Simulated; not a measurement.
# The Ti2CO2 MXene bilayer (AA) between two gates

How do the bands of the Ti2CO2 MXene bilayer (AA) follow a displacement field between two gates?

Main program and level: unnamed code; plane-wave DFT, PBE-D3(BJ), built-in PAW.

## (1) The starting structure

The cell holds 10 atoms: 4 O, 4 Ti and 2 C. Cell: a = 3.100 Å, b = 3.100 Å, c = 55.386 Å, α = 90.0°, β = 90.0°, γ = 120.0°. Regions: layer 1: Ti2CO2 MXene, 5 atoms (2 O, 2 Ti and 1 C); layer 2: Ti2CO2 MXene, 5 atoms (2 O, 2 Ti and 1 C). Vacuum lies along c.

## (2) Relaxing the slab

The starting cell is a guess, so the in-plane lattice and the atoms are relaxed first, with the slab cut off from its images along the normal.

input.yaml

```yaml
crystal:
  lattice:
    - [3.10024, 0.0, 0.0]
    - [-1.55012, 2.6848865978, 0.0]
    - [0.0, 0.0, 55.3861204531]
  atoms:
    - { symbol: O, position: [0.3333333333, 0.6666666667, 0.3899894021] }
    - { symbol: Ti, position: [0.6666666667, 0.3333333333, 0.4098185217], spin: 1.0 }
    - { symbol: C, position: [0.0, 0.0, 0.431904779] }
    - { symbol: Ti, position: [0.3333333333, 0.6666666667, 0.4539910363], spin: 1.0 }
    - { symbol: O, position: [0.6666666667, 0.3333333333, 0.4738201559] }
    - { symbol: O, position: [0.3333333333, 0.6666666667, 0.5261798441] }
    - { symbol: Ti, position: [0.6666666667, 0.3333333333, 0.5460089637], spin: 1.0 }
    - { symbol: C, position: [0.0, 0.0, 0.568095221] }
    - { symbol: Ti, position: [0.3333333333, 0.6666666667, 0.5901814783], spin: 1.0 }
    - { symbol: O, position: [0.6666666667, 0.3333333333, 0.6100105979] }
  periodic: [true, true, false]
magnetization:
  spin_polarized: true
kpoints:
  mp_grid: { grid: [12, 12, 1] }
hamiltonian:
  xc: pbe
  dispersion: d3bj
scf:
  occupations: { method: fermi_dirac, width: 0.05 }
  convergence: { dr2_threshold: 1.0e-09 }
relax:
  f_tol: 0.004
  max_steps: 90
  cell: {}
output:
  write_potential: true
  write_density: true
  volumetric_format: npy
```

The run is started by

```bash
$ dft run input.yaml --threads 4 --pin off --max-ram 12288MiB --backend cpu --events-out ev --progress --plain --runs-dir out
```

Numbers of over 12 decimals in the logs are rounded to 6 here.

The log of the run:

```text
Warning: relax.cell: scf.convergence.dr2_threshold = 1e-9 eV is looser than the 2.03159561578e-10 eV advised for a relaxation that steers and ends on the stress (1e-10 eV for each atom of the cell: 10, times the square of relax.cell.stress_2d_tol = 0.05 N/m over 22.2 Å (the atoms' height at the walk's start and 5 Å past either face), 2.254e-2 GPa, over a crystal's default 0.05). What an SCF threshold leaves in a stress goes as its square root, and in the free energy as the threshold itself, and one threshold admits the most on a small cell: [figures from the program's tests cut] Set scf.convergence.dr2_threshold to 2.03159561578e-10 eV or tighter. [rest of the remark cut]
Engine: dft, aarch64-unknown-linux-gnu
Pseudopotentials: kind: paw
Pseudopotential: O, paw, valence charge 6, recommended cutoff 420 eV (normal), O.paw
Pseudopotential: Ti, paw, valence charge 12, recommended cutoff 420 eV (normal), Ti.paw
Pseudopotential: C, paw, valence charge 4, recommended cutoff 420 eV (normal), C.paw
Functional definition: PBE
  parameter kappa = 0.804
  parameter beta = 0.066725
  exchange = pbe_x(kappa = kappa, mu = beta*pi^2/3)
  correlation = pbe_c(beta = beta)
Crystal: 10 atoms, lattice volume = 461.023 Å³
Basis set: ecut = 420 eV, 8945 PW (Γ), exchange–correlation on 48×48×750 points (8 copies of the dense FFT grid, shifted against one another)
Bands: 52, of which v1, the nominal top of the filled ones, is band 40 counted from 1 (39 counted from 0)
Symmetry: 12 space group operations
Space group: P-3m1 (ITA 164), of the structure as read, at distance tolerance 7.7e-5 Å
Magnetic group: BNS 164.85 (UNI 1315), of the structure as read, at distance tolerance 7.7e-5 Å
k-points: 19 of 144
Non-local potential: O, projectors of the file, l = 0: 2, l = 1: 2, l = 2: 1
Non-local potential: Ti, projectors of the file, l = 0: 3, l = 1: 2, l = 2: 3, l = 3: 1
Non-local potential: C, projectors of the file, l = 0: 2, l = 1: 2, l = 2: 1
PAW form: soft (Blöchl's): semilocal exchange-correlation on the pseudo side does not see the compensation charge
PAW one-centre angular grid: O, 110 points (default); XC on 64 Gauss nodes
PAW one-centre angular grid: Ti, 590 points (default); XC on 64 Gauss nodes
PAW one-centre angular grid: C, 110 points (default); XC on 64 Gauss nodes
Initial density: superposition of atomic densities (neutral atoms: chi_scale 0, normalization atom)
Starting moments: Σ|m| = 4 μB on 4 of 10 sites
Initial wavefunctions: pseudopotential atomic-orbital guess
Functional: x = pbe(κ = 0.804, μ = 0.219515), c = pbe(β = 0.066725)
SCF iter   1: F=—  HF=-12792.265705 eV  |F-HF|=—  |Δ(HF+E_count)|=         —  Δρ=5.99e-2 (↑5.99e-2 ↓4.41e-2)  dr2=5.52e1  dr2_m=1.63e0  M=0.000 μB ∫|m|=0.969 μB  β_m=0.30  ethr=3.10e-3  ⟨swp⟩=10.4  Hψ=10930  notcnv=0
Mixer restart at iter 1: flushing history
preconditioner: auto → Resta (q_TF=auto, 2.038 Å⁻¹)  ε∞=2.5  [insulator: Δε(μ)=1.380 eV  Ē_g=9.830 eV  σ=0.050 eV  W_gap=1.00  n_scr=34 (ndim 8)  ℏωp=12.0 eV  f_vac=0.723  D(μ)=0.00/eV (n_scr^D=0)  ε∞_Penn≈2.5  vacuum switching on, ρ_ref=7.0e-3 e/Å³]
spin=Collinear: Resta preconditioning applied to the charge; magnetization (m = ρ↑ − ρ↓) channel mixes plain (no charge-response kernel on spin).
SCF iter   2: F=—  HF=-12780.790951 eV  |F-HF|=—  |Δ(HF+E_count)|=    1.15e1  Δρ=1.94e-2 (↑1.94e-2 ↓1.59e-2)  dr2=3.08e0  dr2_m=6.98e-1  M=0.000 μB ∫|m|=1.218 μB  β_m=0.33  ethr=3.10e-3  ⟨swp⟩=5.5  Hψ=6042  notcnv=0  defer=252
SCF iter   3: F=—  HF=-12780.654474 eV  |F-HF|=—  |Δ(HF+E_count)|=   1.36e-1  Δρ=1.18e-2 (↑1.12e-2 ↓1.18e-2)  dr2=6.34e-1  dr2_m=3.18e-1  M=0.004 μB ∫|m|=0.979 μB  β_m=0.44  ethr=3.10e-3  ⟨swp⟩=2.8  Hψ=3299  notcnv=0  defer=218
SCF iter   4: F=—  HF=-12781.269961 eV  |F-HF|=—  |Δ(HF+E_count)|=   6.15e-1  Δρ=7.65e-3 (↑6.35e-3 ↓7.65e-3)  dr2=4.07e-1  dr2_m=1.07e-1  M=0.001 μB ∫|m|=0.779 μB  β_m=0.59  ethr=7.92e-4  ⟨swp⟩=3.6  Hψ=3682  notcnv=0  defer=204
SCF iter   5: F=—  HF=-12781.668548 eV  |F-HF|=—  |Δ(HF+E_count)|=   3.99e-1  Δρ=2.56e-3 (↑2.56e-3 ↓1.78e-3)  dr2=1.66e-1  dr2_m=9.68e-3  M=-0.001 μB ∫|m|=0.333 μB  β_m=0.60  ethr=5.08e-4  ⟨swp⟩=3.8  Hψ=4288  notcnv=0  defer=204
SCF iter   6: F=—  HF=-12781.673801 eV  |F-HF|=—  |Δ(HF+E_count)|=         —  Δρ=2.22e-3 (↑2.22e-3 ↓1.64e-3)  dr2=1.01e-1  dr2_m=9.83e-3  M=-0.002 μB ∫|m|=0.242 μB  β_m=0.60  ethr=2.08e-4  ⟨swp⟩=3.9  Hψ=3494  notcnv=0  defer=178
SCF iter   7: F=—  HF=-12781.675118 eV  |F-HF|=—  |Δ(HF+E_count)|=   1.32e-3  Δρ=9.96e-4 (↑6.36e-4 ↓9.96e-4)  dr2=7.15e-3  dr2_m=1.70e-3  M=-0.001 μB ∫|m|=0.104 μB  β_m=0.61  ethr=1.27e-4  ⟨swp⟩=3.7  Hψ=3695  notcnv=0  defer=176
SCF iter   8: F=—  HF=-12781.675069 eV  |F-HF|=—  |Δ(HF+E_count)|=   4.85e-5  Δρ=4.82e-4 (↑4.82e-4 ↓3.74e-4)  dr2=7.35e-3  dr2_m=4.75e-4  M=-0.001 μB ∫|m|=0.057 μB  β_m=0.63  ethr=8.94e-6  ⟨swp⟩=3.4  Hψ=4142  notcnv=0  defer=170
SCF iter   9: F=—  HF=-12781.675093 eV  |F-HF|=—  |Δ(HF+E_count)|=   2.40e-5  Δρ=1.14e-4 (↑1.04e-4 ↓1.14e-4)  dr2=4.05e-4  dr2_m=1.20e-5  M=-0.000 μB ∫|m|=0.013 μB  β_m=0.70  ethr=8.94e-6  ⟨swp⟩=2.5  Hψ=2901  notcnv=0  defer=170
SCF iter  10: F=—  HF=-12781.675152 eV  |F-HF|=—  |Δ(HF+E_count)|=   5.92e-5  Δρ=1.20e-4 (↑1.20e-4 ↓1.09e-4)  dr2=3.38e-4  dr2_m=5.63e-6  M=-0.000 μB ∫|m|=0.006 μB  β_m=0.54  ethr=5.07e-7  ⟨swp⟩=3.5  Hψ=4153  notcnv=0  defer=168
SCF iter  11: F=—  HF=-12781.675140 eV  |F-HF|=—  |Δ(HF+E_count)|=   1.28e-5  Δρ=4.71e-5 (↑4.71e-5 ↓3.07e-5)  dr2=1.90e-5  dr2_m=4.00e-6  M=-0.000 μB ∫|m|=0.005 μB  β_m=0.61  ethr=4.22e-7  ⟨swp⟩=2.7  Hψ=2888  notcnv=0  defer=168
SCF iter  12: F=—  HF=-12781.675164 eV  |F-HF|=—  |Δ(HF+E_count)|=   2.44e-5  Δρ=9.17e-6 (↑8.34e-6 ↓9.17e-6)  dr2=1.34e-6  dr2_m=4.07e-8  M=-0.000 μB ∫|m|=0.000 μB  β_m=0.68  ethr=2.37e-8  ⟨swp⟩=3.5  Hψ=4131  notcnv=0  defer=168
SCF iter  13: F=—  HF=-12781.675165 eV  |F-HF|=—  |Δ(HF+E_count)|=   7.84e-7  Δρ=6.98e-6 (↑6.98e-6 ↓6.55e-6)  dr2=1.23e-6  dr2_m=4.18e-9  M=0.000 μB ∫|m|=0.000 μB  β_m=0.58  ethr=1.68e-9  ⟨swp⟩=3.3  Hψ=3951  notcnv=0  defer=168
SCF iter  14: F=—  HF=-12781.675165 eV  |F-HF|=—  |Δ(HF+E_count)|=   8.36e-8  Δρ=1.75e-6 (↑1.50e-6 ↓1.75e-6)  dr2=6.51e-8  dr2_m=8.18e-10  M=-0.000 μB ∫|m|=0.000 μB  β_m=0.62  ethr=1.54e-9  ⟨swp⟩=2.7  Hψ=2985  notcnv=0  defer=168
SCF iter  15: F=—  HF=-12781.675165 eV  |F-HF|=—  |Δ(HF+E_count)|=   2.78e-8  Δρ=6.66e-7 (↑6.51e-7 ↓6.66e-7)  dr2=1.70e-8  dr2_m=1.42e-10  M=-0.000 μB ∫|m|=0.000 μB  β_m=0.56  ethr=8.13e-11  ⟨swp⟩=3.5  Hψ=4007  notcnv=0  defer=168
[...]
iter 1 solved again at ethr=3.59e-7 eV; its pass at ethr=3.10e-3 eV (dr2=2.87e-4 eV) is discarded
SCF iter   1: F=—  HF=-12783.458352 eV  |F-HF|=—  |Δ(HF+E_count)|=         —  Δρ=2.46e-6 (↑2.46e-6 ↓2.46e-6)  dr2=1.68e-8  dr2_m=8.89e-13  M=-0.000 μB ∫|m|=0.000 μB  β_m=0.65  ethr=3.59e-7  ⟨swp⟩=6.4  Hψ=20590  notcnv=0
eigensolver tolerance schedule: the retry pair's looser diagonalisation over-reported the residual by 17084.33 of it (diagonalisation noise at an unbounded share of the residual, at the tolerance the schedule requests for it); recorded, not acted on — ethr = c·dr2/N_el stays at c = 1.0e-1
preconditioner: auto → Resta (q_TF=auto, 2.057 Å⁻¹)  ε∞=2.9  [insulator: Δε(μ)=0.192 eV  Ē_g=8.887 eV  σ=0.050 eV  W_gap=0.74  n_scr=36 (ndim 8)  ℏωp=12.3 eV  f_vac=0.746  D(μ)=0.29/eV (n_scr^D=6)  ε∞_Penn≈2.9  vacuum switching on, ρ_ref=5.7e-3 e/Å³]
spin=Collinear: Resta preconditioning applied to the charge; magnetization (m = ρ↑ − ρ↓) channel mixes plain (no charge-response kernel on spin).
SCF iter   2: F=—  HF=-12783.458311 eV  |F-HF|=—  |Δ(HF+E_count)|=   4.07e-5  Δρ=1.10e-6 (↑1.09e-6 ↓1.10e-6)  dr2=1.15e-8  dr2_m=2.75e-13  M=-0.000 μB ∫|m|=0.000 μB  β_m=0.52  ethr=2.10e-11  ⟨swp⟩=6.5  Hψ=8096  notcnv=0
SCF iter   3: F=—  HF=-12783.458311 eV  |F-HF|=—  |Δ(HF+E_count)|=  8.20e-10  Δρ=5.76e-7 (↑5.76e-7 ↓5.76e-7)  dr2=4.34e-9  dr2_m=1.35e-13  M=-0.000 μB ∫|m|=0.000 μB  β_m=0.51  ethr=1.44e-11  ⟨swp⟩=2.8  Hψ=3097  notcnv=0
SCF iter   4: F=—  HF=-12783.458311 eV  |F-HF|=—  |Δ(HF+E_count)|=   1.54e-9  Δρ=2.82e-7 (↑2.82e-7 ↓2.77e-7)  dr2=1.88e-9  dr2_m=5.64e-14  M=-0.000 μB ∫|m|=0.000 μB  β_m=0.47  ethr=5.42e-12  ⟨swp⟩=2.9  Hψ=3158  notcnv=0
SCF iter   5: F=—  HF=-12783.458311 eV  |F-HF|=—  |Δ(HF+E_count)|=  1.86e-10  Δρ=1.43e-7 (↑1.43e-7 ↓1.41e-7)  dr2=3.54e-10  dr2_m=2.75e-14  M=-0.000 μB ∫|m|=0.000 μB  β_m=0.53  ethr=2.36e-12  ⟨swp⟩=2.8  Hψ=3041  notcnv=0
SCF iter   6: F=-12783.458311 eV  HF=-12783.458311 eV  |F-HF|=5.18e-10  |Δ(HF+E_count)|=  3.31e-10  Δρ=9.60e-8 (↑9.60e-8 ↓9.49e-8)  dr2=3.38e-10  dr2_m=1.30e-14  M=-0.000 μB ∫|m|=0.000 μB  ethr=1.00e-12  ⟨swp⟩=11.5  Hψ=14315  notcnv=0
the starting moments were not kept: the SCF closed with an absolute magnetisation of 3.1e-7 μB, where they sum to 4 μB in size (4 sites). That is at most 0.1 of that sum. Measured as dr2_m measures the in/out step, that magnetisation stands 7.6e-15 eV from none, at or under the dr2_threshold of 1.0e-9 eV: it is no larger than a step whose dr2_m would equal this threshold.
SCF 12 converged in 6 iterations: F = -12783.458311 eV  dr2 = 3.38e-10
relax step  12: F+E_penalty+E_count = -12783.45831141 eV  Δ(F+E_penalty+E_count) = +4.768e-4 eV  max|allowed force component| = 1.945e-3 eV/Å  Δτ_max = 0.0000 Å  P = -0.007 N/m  Ω = 435.141 Å³  fix = [c, alpha, beta]  reactions: c -0.000 N/m  stress off target by 6.62e-3 N/m on what of the cell is left free  SCF on the basis re-selected at this cell (its energy is not comparable with the rows above)  (6 SCF iters)
basis re-selected at this cell: Δ(F+E_penalty+E_count) = +4.768e-4 eV, ΔP = -0.007 N/m vs the last step (what re-selecting the basis moved, of the pressure what is left beyond the Pulay correction that the steps carried, after the strain that the cell walked since its last selection, with what the two solves' SCF thresholds leave and, on support functions, any second-order correction that the steps lacked; it is no m [...]
WARN: The output density's exchange-correlation potential varies sharply where the density is thin. Do not read a vacuum level from v_tot or v_xc, or from such a field of the output density. On a cell that repeats whose density bears no net charge and no dipole along the vacuum's axis use v_es (v_loc + v_h of the components); under efield.dipole_correction with no amplitude use v_es + v_field, which holds any externa [...]
SCF converged after 6 iterations
Magnetization: -0.0000 μB (40.0000 up, 40.0000 down)
Absolute magnetization: 0.0000 μB (∫|ρ↑−ρ↓|, with the PAW one-centre terms)
Spin contamination: 0.0000 ħ² per cell (⟨S²⟩ above its minimum at these occupations)
Per-site moments (μB) at R_I (Å): [(-1.7335805178383085e-8, 0.810232), (2.143801627980778e-8, 0.810232), (-4.2230708279890135e-8, 0.895712), (2.1288346393201217e-8, 0.808227), (-1.5876907137462668e-8, 0.808227), (-1.587690717681857e-8, 0.808227), (2.1288346312087056e-8, 0.808227), (-4.223070828274028e-8, 0.895712), (2.143801622618842e-8, 0.810232), (-1.733580518840707e-8, 0.810232)]
Free energy (F): -12783.458311 eV
Harris-Foulkes:  -12783.458311 eV  (|F-HF|=5.18e-10)
Internal energy: -12783.455582 eV  (E = F + TS)
E sigma→0 (E₀):  -12783.456947 eV
Entropy (-TS):   -0.002729 eV (-0.273 meV/atom)
Fermi energy:    -5.758103 eV
--- Per-component energies (eV) ---
  E_band       = -2074.436115
  E_kinetic    = 1973.125631
  E_local      = -703483.651952  (includes V_loc(G=0)·N_el)
  E_nonlocal   = 261.284159
  E_hartree    = 350496.910337
  E_xc         = -787.921999
  E_vxc        = -992.630526  (∫ρ·V_xc dr)
  E_paw        = -5012.488141  (= ΣΔE_a)
  E_vpaw       = -826.399112  (= ΣTr[D̂ρ^β])
  E_aug_tail   = 0.010498  (compensation charges beyond the density's cutoff)
  E_ewald      = 343771.960548
  E_disp       = -2.684662  (pairwise vdW)
  E_smearing   = -0.002729  (= −TS)
  E_closure    = 0.000000  (closes the sum)
  Σ components = -12783.458311   (vs F -12783.458311, Δ=0.00e0)
--- Forces (eV/Å), atoms counted from 1 ---
  atom   1  O     -0.00000000     0.00000000     0.00144420
  atom   2  Ti     0.00000000     0.00000000    -0.00089649
  atom   3  C      0.00000000    -0.00000000     0.00129194
  atom   4  Ti     0.00000000    -0.00000000    -0.00194461
  atom   5  O      0.00000000    -0.00000000    -0.00016173
  atom   6  O     -0.00000000     0.00000000     0.00016173
  atom   7  Ti    -0.00000000     0.00000000     0.00194461
  atom   8  C      0.00000000     0.00000000    -0.00129194
  atom   9  Ti     0.00000000    -0.00000000     0.00089649
  atom  10  O      0.00000000    -0.00000000    -0.00144420
  max |Σ_I F_I| component: 9.25e-18 eV/Å
--- 2D stress c σ (N/m, compression-positive) ---
       -0.006620      -0.000000      -0.000000
        0.000000      -0.006620      -0.000000
       -0.000000      -0.000000      -0.000000
  P = ½ c Tr σ = -0.0066 N/m
--- Band table (eV; the first three rows and the last of 38) ---
  k-point 0 ↑: bands = [... 36 lower, -5.8572, -5.8572, -5.8382, -5.8382, -5.1889, -5.1889, -5.1786, -5.1786, ... 8 higher]
  k-point 1 ↑: bands = [... 36 lower, -6.6019, -6.5673, -6.3314, -6.3070, -5.0106, -4.9687, -4.7393, -4.7117, ... 8 higher]
  k-point 2 ↑: bands = [... 36 lower, -6.9010, -6.8792, -6.8782, -6.7983, -5.1813, -5.0958, -4.4919, -4.4675, ... 8 higher]
  k-point 18 ↓: bands = [... 36 lower, -8.7643, -8.7643, -8.6323, -8.6323, -4.6647, -4.6597, -4.2253, -4.2253, ... 8 higher]
  the weakly bound empty levels are not read free of the cell's end (no_gap_told)
--- Relaxed structure (10 steps of the walk, 10 accepted, 2 SCFs on fresh bases) ---
  F+E_penalty+E_count = -12783.45831141 eV   max|allowed force component| = 1.945e-3 eV/Å   (the final SCF, on the basis selected at the relaxed cell)
  cell:  # Å, volume = 435.1408 Å³
    - [3.011959, 0, 0]
    - [-1.505980, 2.608433, 0]
    - [0, 0, 55.3861204531]
  atoms:
    - { symbol: O, position: [0.333333, 0.666667, 0.398248] }
    - { symbol: Ti, position: [0.666667, 0.333333, 0.414737] }
    - { symbol: C, position: [8.345974947242738e-18, 0, 0.438217] }
    - { symbol: Ti, position: [0.333333, 0.666667, 0.461715] }
    - { symbol: O, position: [0.666667, 0.333333, 0.478015] }
    - { symbol: O, position: [0.333333, 0.666667, 0.521985] }
    - { symbol: Ti, position: [0.666667, 0.333333, 0.538285] }
    - { symbol: C, position: [-8.34597494724274e-18, 0, 0.561783] }
    - { symbol: Ti, position: [0.333333, 0.666667, 0.585263] }
    - { symbol: O, position: [0.666667, 0.333333, 0.601752] }
```

It took 3.9 min on 4 threads of Arm Neoverse V2, shared host; peak memory 1.4 GiB.

The steps of the relaxation:

```
step  energy less that of the first step (eV)  largest force component (eV/Å)  volume (Å³)
   1                                   0.0000                          3.6453       461.02
   2                                  -1.6058                          0.8945       434.23
   3                                  -1.7115                          0.5862       439.19
   4                                  -1.7811                          0.0441       435.17
   5                                  -1.7916                          0.1784       434.24
   6                                  -1.7965                          0.0202       435.54
   7                                  -1.7971                          0.0730       435.56
   8                                  -1.7973                          0.0036       435.77
   9                                  -1.7974                          0.0005       435.67
 10*                                  -1.7831                          0.0013       435.67
  11                                  -1.7836                          0.0020       435.14
 12*                                  -1.7831                          0.0019       435.14
```

Relaxation steps marked * repeat the geometry before them on a plane-wave basis chosen anew for their cell, so energy and pressure can jump there.

The run keeps the 12 symmetry operations that it works with, so distortions that break them were not tested.

```
cell as run  before  after  change
      a (Å)   3.100  3.012  -2.8 %
      b (Å)   3.100  3.012  -2.8 %
```

The atoms that moved most (Å, along periodic axes as changes of fractional coordinates times the final cell, across vacuum about the mean position):

```
atom     dx     dy      dz  length
 O10  0.000  0.000  -0.457   0.457
  O1  0.000  0.000   0.457   0.457
 Ti7  0.000  0.000  -0.428   0.428
 Ti4  0.000  0.000   0.428   0.428
  C3  0.000  0.000   0.350   0.350
  C8  0.000  0.000  -0.350   0.350
 Ti9  0.000  0.000  -0.272   0.272
 Ti2  0.000  0.000   0.272   0.272
```

The relaxed structure:

```cif
data_structure
_symmetry_space_group_name_H-M 'P 1'
_symmetry_Int_Tables_number 1
_cell_length_a 3.0120
_cell_length_b 3.0120
_cell_length_c 55.3861
_cell_angle_alpha 90.000
_cell_angle_beta 90.000
_cell_angle_gamma 120.000
_cell_volume 435.14
loop_
_atom_site_label
_atom_site_type_symbol
_atom_site_fract_x
_atom_site_fract_y
_atom_site_fract_z
_atom_site_occupancy
O1 O 0.33333 0.66667 0.39825 1
Ti2 Ti 0.66667 0.33333 0.41474 1
C3 C 0.00000 0.00000 0.43822 1
Ti4 Ti 0.33333 0.66667 0.46172 1
O5 O 0.66667 0.33333 0.47802 1
O6 O 0.33333 0.66667 0.52198 1
Ti7 Ti 0.66667 0.33333 0.53828 1
C8 C 0.00000 0.00000 0.56178 1
Ti9 Ti 0.33333 0.66667 0.58526 1
O10 O 0.66667 0.33333 0.60175 1
```

Numbers from this step:

- energy at zero smearing: -12783.4569 eV

The lattice constant a goes from 3.100 to 3.012 Å.

(Continued in part 2 of 4.)

[Logs are printed without paths, hosts, clocks, repeated set-up lines and the standing remarks that a program may print on its own settings, such as how far it seeks lower states.]

[Hosts, paths, dates, database ids (printed as entryN), source tags and the programs' standing remarks are cut or masked in the printed files.]

[Maps of the electrostatic potential energy from the program leave out the sawtooth potential of an applied field or a dipole correction, so their vacuum need not be flat; planar profiles and work functions include it.]
